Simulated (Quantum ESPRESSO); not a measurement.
# MgS (Niningerite): zone-centre phonons

Which modes does MgS (Niningerite) have at the zone centre?

Main program and level: Quantum ESPRESSO 7.5; DFT LDA, scalar-relativistic, plane waves, JTH PAW pseudopotentials.

**1. The starting structure**

The structure is cubic, space group Fm-3m (No. 225). The conventional cell has a = 5.203 Å, b = 5.203 Å, c = 5.203 Å, α = 90.00°, β = 90.00°, γ = 90.00°. Nearest to Mg lie 6 S at 2.60 Å. Nearest to S lie 6 Mg at 2.60 Å. Farther neighbours and most contacts between anions are not listed.

**2. A probe with smearing**

Before anything dear is run, a loose run with smearing shows whether this is a metal and how far the cell is from rest.

The input, probe.in:

```
&control
   calculation = 'scf'
   prefix = 'x'
   outdir = './tmp'
   pseudo_dir = './pseudo'
   tprnfor = .true.
   tstress = .true.
   verbosity = 'high'
/
&system
   ibrav = 0
   nat = 2
   ntyp = 2
   ecutwfc = 60.0
   ecutrho = 480.0
   occupations = 'smearing'
   smearing = 'gaussian'
   degauss = 0.01
/
&electrons
   conv_thr = 1.0d-07
   mixing_beta = 0.7
   electron_maxstep = 100
/
ATOMIC_SPECIES
 Mg     24.3050  Mg.upf
 S      32.0600  S.upf
CELL_PARAMETERS angstrom
    -2.601650000    0.000000000    2.601650000
     0.000000000    2.601650000    2.601650000
    -2.601650000    2.601650000    0.000000000
ATOMIC_POSITIONS crystal
 Mg     0.000000000   0.000000000   0.000000000
 S      0.500000000   0.500000000   0.500000000
K_POINTS automatic
 6 6 6 0 0 0
```

Run with:

```console
> OMP_NUM_THREADS=1 mpirun -n 4 pw.x -nk 4 -in probe.in > probe.out
```

What it wrote:

```text
[banners, grids, parts of the stress and lines that vanish by symmetry left out]
Program PWSCF v.7.5
     file Mg.upf: wavefunction(s)  3P renormalized
     file S.upf: wavefunction(s)  3S 0S 3P 0P renormalized
[...]
kinetic-energy cutoff     =      60.0000  Ry
     charge density cutoff     =     480.0000  Ry
     scf convergence threshold =      1.0E-07
[...]
Exchange-correlation= SLA PW NOGX NOGC
                           (   1   4   0   0   0   0   0)
[...]
48 Sym. Ops., with inversion, found
[...]
(     0          1          0      )
                  (     0          0          1      )
[...]
(  0.0000000  1.0000000  0.0000000 )
                  ( -0.0000000 -0.0000000  1.0000000 )
[...]
(     1          0         -1      )
                  (     0          0         -1      )
[...]
( -0.0000000 -1.0000000 -0.0000000 )
[...]
(     0          1         -1      )
                  (     0          1          0      )
[...]
( -1.0000000  0.0000000  0.0000000 )
                  (  0.0000000  1.0000000 -0.0000000 )
[...]
number of k points=    16  Gaussian smearing, width (Ry)=  0.0100
[...]
End of self-consistent calculation
[...]
the Fermi energy is     8.5679 ev
!    total energy              =    -203.77547131 Ry
[...]
convergence has been achieved in   6 iterations
[...]
atom    1 type  1   force =     0.00000000    0.00000000   -0.00000000
     atom    2 type  2   force =    -0.00000000   -0.00000000   -0.00000000
[...]
Total force =     0.000000     Total SCF correction =     0.000000
[...]
total   stress  (Ry/bohr**3)                   (kbar)     P=      -31.86
[...]
XML data file, charge density, pseudopotentials, collected wavefunctions

   JOB DONE.
```

It took 3.1 s on 4 MPI ranks of Intel Xeon Platinum 8488C (Sapphire Rapids), shared host.

Read from the output:

- volume per atom: 17.61 Å³
- pressure: -3.186 GPa
- gap on the k-mesh: 2.563 eV

A gap of 2.6 eV opens on this mesh, so the crystal is taken as an insulator; the start stands at -3.2 GPa.

**3. Relaxing the cell and atoms**

The relaxation runs at a cutoff a fifth above that of the response, since stress converges more slowly with the basis than frequencies do. Forces and stress are brought to rest with tight thresholds.

The input, relax.in:

```
&control
   calculation = 'vc-relax'
   prefix = 'x'
   outdir = './tmp'
   pseudo_dir = './pseudo'
   tprnfor = .true.
   tstress = .true.
   forc_conv_thr = 2.0d-05
   etot_conv_thr = 1.0d-07
   nstep = 40
/
&system
   ibrav = 0
   nat = 2
   ntyp = 2
   ecutwfc = 72
   ecutrho = 576.0
   occupations = 'fixed'
   nbnd = 10
/
&electrons
   conv_thr = 1.0d-11
   mixing_beta = 0.7
   electron_maxstep = 100
/
&ions
/
&cell
   press_conv_thr = 0.2
/
ATOMIC_SPECIES
 Mg     24.3050  Mg.upf
 S      32.0600  S.upf
CELL_PARAMETERS angstrom
    -2.601650000    0.000000000    2.601650000
     0.000000000    2.601650000    2.601650000
    -2.601650000    2.601650000    0.000000000
ATOMIC_POSITIONS crystal
 Mg     0.000000000   0.000000000   0.000000000
 S      0.500000000   0.500000000   0.500000000
K_POINTS automatic
 8 8 8 0 0 0
```

Run with:

```console
> OMP_NUM_THREADS=1 mpirun -n 4 pw.x -nk 4 -in relax.in > relax.out
```

What it wrote:

```text
[banners, grids, parts of the stress and lines that vanish by symmetry left out]
[banner, memory and clock lines left out]
Program PWSCF v.7.5

[...]
kinetic-energy cutoff     =      72.0000  Ry
     charge density cutoff     =     576.0000  Ry
     scf convergence threshold =      1.0E-11
[...]
energy convergence thresh.=      1.0E-07
     force convergence thresh. =      2.0E-05
     press convergence thresh. =      2.0E-01
     Exchange-correlation= SLA PW NOGX NOGC
                           (   1   4   0   0   0   0   0)
[...]
48 Sym. Ops., with inversion, found
[...]
number of k points=    29
[...]
End of self-consistent calculation
[...]
highest occupied, lowest unoccupied level (ev):     6.7077    9.2733
!    total energy              =    -203.77579335 Ry
[...]
convergence has been achieved in  10 iterations
[...]
atom    1 type  1   force =     0.00000000    0.00000000    0.00000000
     atom    2 type  2   force =     0.00000000   -0.00000000    0.00000000
     Total force =     0.000000     Total SCF correction =     0.000000
[...]
total   stress  (Ry/bohr**3)                   (kbar)     P=      -31.42
[...]
number of bfgs steps    =   0
[...]
CELL_PARAMETERS (angstrom)
[...]
ATOMIC_POSITIONS (crystal)
Mg              -0.0000000000        0.0000000000       -0.0000000000
S                0.5000000000        0.5000000000        0.5000000000
[...]
New effective cutoffs (rho, wfc):  581.11   72.77
[...]
End of self-consistent calculation
[...]
highest occupied, lowest unoccupied level (ev):     6.9037    9.5025
!    total energy              =    -203.77645409 Ry
[...]
convergence has been achieved in  14 iterations
[...]
atom    1 type  1   force =    -0.00000000   -0.00000000   -0.00000000
     atom    2 type  2   force =     0.00000000    0.00000000    0.00000000
     Total force =     0.000000     Total SCF correction =     0.000000
[...]
total   stress  (Ry/bohr**3)                   (kbar)     P=      -19.76
[...]
number of bfgs steps    =   1
[...]
CELL_PARAMETERS (angstrom)
[...]
ATOMIC_POSITIONS (crystal)
Mg              -0.0000000000       -0.0000000000        0.0000000000
S                0.5000000000        0.5000000000        0.5000000000
[...]
New effective cutoffs (rho, wfc):  590.58   73.95
[...]
End of self-consistent calculation
[...]
highest occupied, lowest unoccupied level (ev):     7.2062    9.8546
!    total energy              =    -203.77684894 Ry
[...]
convergence has been achieved in  17 iterations
[...]
atom    1 type  1   force =    -0.00000000    0.00000000   -0.00000000
     atom    2 type  2   force =     0.00000000    0.00000000    0.00000000
     Total force =     0.000000     Total SCF correction =     0.000000
[...]
total   stress  (Ry/bohr**3)                   (kbar)     P=       -0.58
[...]
number of bfgs steps    =   2
[...]
CELL_PARAMETERS (angstrom)
[...]
ATOMIC_POSITIONS (crystal)
[...]
New effective cutoffs (rho, wfc):  590.87   73.99
[...]
End of self-consistent calculation
[...]
highest occupied, lowest unoccupied level (ev):     7.2153    9.8652
!    total energy              =    -203.77684926 Ry
[...]
convergence has been achieved in  15 iterations
[...]
atom    1 type  1   force =     0.00000000    0.00000000   -0.00000000
     atom    2 type  2   force =    -0.00000000   -0.00000000    0.00000000
     Total force =     0.000000     Total SCF correction =     0.000000
[...]
total   stress  (Ry/bohr**3)                   (kbar)     P=        0.02
[...]
number of bfgs steps    =   3
[...]
small trust_radius: resetting bfgs history
[...]
CELL_PARAMETERS (angstrom)
[...]
ATOMIC_POSITIONS (crystal)
[...]
New effective cutoffs (rho, wfc):  590.86   73.99
[...]
End of self-consistent calculation
[...]
highest occupied, lowest unoccupied level (ev):     7.2152    9.8650
!    total energy              =    -203.77684926 Ry
[...]
convergence has been achieved in   7 iterations
[...]
atom    1 type  1   force =     0.00000000   -0.00000000    0.00000000
     atom    2 type  2   force =    -0.00000000   -0.00000000    0.00000000
     Total force =     0.000000     Total SCF correction =     0.000000
[...]
total   stress  (Ry/bohr**3)                   (kbar)     P=        0.01
[...]
bfgs converged in   5 scf cycles and   4 bfgs steps
[...]
End of BFGS Geometry Optimization
     Final enthalpy           =    -203.7768492554 Ry
     File ./tmp/x.bfgs deleted, as requested
[...]
CELL_PARAMETERS (angstrom)
[...]
ATOMIC_POSITIONS (crystal)
Mg              -0.0000000000       -0.0000000000        0.0000000000
S                0.5000000000        0.5000000000        0.5000000000
[...]
Final scf calculation at the relaxed structure.
[...]
kinetic-energy cutoff     =      72.0000  Ry
     charge density cutoff     =     576.0000  Ry
     scf convergence threshold =      1.0E-13
[...]
press convergence thresh. =      2.0E-01
     Exchange-correlation= SLA PW NOGX NOGC
                           (   1   4   0   0   0   0   0)
[...]
48 Sym. Ops., with inversion, found
[...]
number of k points=    29
[...]
c_bands:  1 eigenvalues not converged
[...]
End of self-consistent calculation
[...]
highest occupied, lowest unoccupied level (ev):     7.2152    9.8650
!    total energy              =    -203.77684767 Ry
[...]
convergence has been achieved in  10 iterations
[...]
atom    1 type  1   force =    -0.00000000   -0.00000000    0.00000000
     atom    2 type  2   force =     0.00000000    0.00000000   -0.00000000
     Total force =     0.000000     Total SCF correction =     0.000000
[...]
total   stress  (Ry/bohr**3)                   (kbar)     P=        0.00
[...]
XML data file, charge density, pseudopotentials, collected wavefunctions
```

It took 25 s on 4 MPI ranks.

Step by step:

| step | energy less that of the first step (eV) | largest force (eV/Å) | pressure (GPa) | volume (Å³) |
| --- | --- | --- | --- | --- |
| 1 | 0.0000 | 0.0000 | -3.14 | 35.22 |
| 2 | -0.0090 | 0.0000 | -1.98 | 34.66 |
| 3 | -0.0144 | 0.0000 | -0.06 | 33.83 |
| 4 | -0.0144 | 0.0000 | 0.00 | 33.80 |
| 5 | -0.0144 | 0.0000 | 0.00 | 33.80 |
| 6 | -0.0143 | 0.0000 | 0.00 | 33.80 |

```
conventional cell, symmetrised  before  after  change
                         a (Å)   5.203  5.133  -1.4 %
                         b (Å)   5.203  5.133  -1.4 %
                         c (Å)   5.203  5.133  -1.4 %
              volume (Å³/atom)   17.61  16.90  -4.0 %
```

The relaxed structure:

```
CELL_PARAMETERS angstrom
-2.56631 0.00000 2.56631
0.00000 2.56631 2.56631
-2.56631 2.56631 0.00000
ATOMIC_POSITIONS crystal
Mg 0.00000 0.00000 0.00000
S 0.50000 0.50000 0.50000
```

The last row of the table of steps is pw.x's closing run on a basis chosen anew for the final cell, so its energy can jump.

Read from the output:

```
volume per atom   : 16.90 Å³
pressure          : 0 GPa
gap on the k-mesh : 2.650 eV
```

The volume changes by -4.0 % from the cell with which this run began.

**4. Self-consistent run for the response**

The response is built on this ground state, so it is converged far tighter than an energy would need. With a gap, occupations are fixed, which also allows the response to an electric field.

The input, scf.in:

```
&control
   calculation = 'scf'
   prefix = 'x'
   outdir = './tmp'
   pseudo_dir = './pseudo'
   tprnfor = .true.
   tstress = .true.
/
&system
   ibrav = 0
   nat = 2
   ntyp = 2
   ecutwfc = 60.0
   ecutrho = 480.0
   occupations = 'fixed'
   nbnd = 10
/
&electrons
   conv_thr = 1.0d-12
   mixing_beta = 0.7
   electron_maxstep = 100
/
ATOMIC_SPECIES
 Mg     24.3050  Mg.upf
 S      32.0600  S.upf
CELL_PARAMETERS angstrom
    -2.566311253    0.000000000    2.566311253
     0.000000000    2.566311253    2.566311253
    -2.566311253    2.566311253    0.000000000
ATOMIC_POSITIONS crystal
 Mg     0.000000000   0.000000000   0.000000000
 S      0.500000000   0.500000000   0.500000000
K_POINTS automatic
 8 8 8 0 0 0
```

Run with:

```console
> OMP_NUM_THREADS=1 mpirun -n 4 pw.x -nk 4 -in scf.in > scf.out
```

What it wrote:

```text
[banners, grids, parts of the stress and lines that vanish by symmetry left out]
[banner, memory and clock lines left out]
Program PWSCF v.7.5

[...]
kinetic-energy cutoff     =      60.0000  Ry
     charge density cutoff     =     480.0000  Ry
     scf convergence threshold =      1.0E-12
[...]
Exchange-correlation= SLA PW NOGX NOGC
                           (   1   4   0   0   0   0   0)
[...]
48 Sym. Ops., with inversion, found
[...]
number of k points=    29
[...]
End of self-consistent calculation
[...]
highest occupied, lowest unoccupied level (ev):     7.2153    9.8651
!    total energy              =    -203.77675089 Ry
[...]
convergence has been achieved in  11 iterations
[...]
atom    1 type  1   force =     0.00000000    0.00000000   -0.00000000
     atom    2 type  2   force =    -0.00000000   -0.00000000   -0.00000000
     Total force =     0.000000     Total SCF correction =     0.000000
[...]
total   stress  (Ry/bohr**3)                   (kbar)     P=       -0.45
[...]
XML data file, charge density, pseudopotentials, collected wavefunctions
```

Wall time 4.7 s (4 MPI ranks); 18 s of CPU time.

Read from the output:

* pressure: -0.04500 GPa

The cell stands at -0.045 GPa, close enough for phonons.

(Part 1 of 4 ends here.)

[Host names and launcher messages were left out of these logs when they were recorded.]

[Logs are printed without paths, hosts, clocks, repeated set-up lines and the standing remarks that a program may print on its own settings, such as how far it seeks lower states.]

[Hosts, paths, dates, database ids (printed as entryN), source tags and the programs' standing remarks are cut or masked in the printed files.]
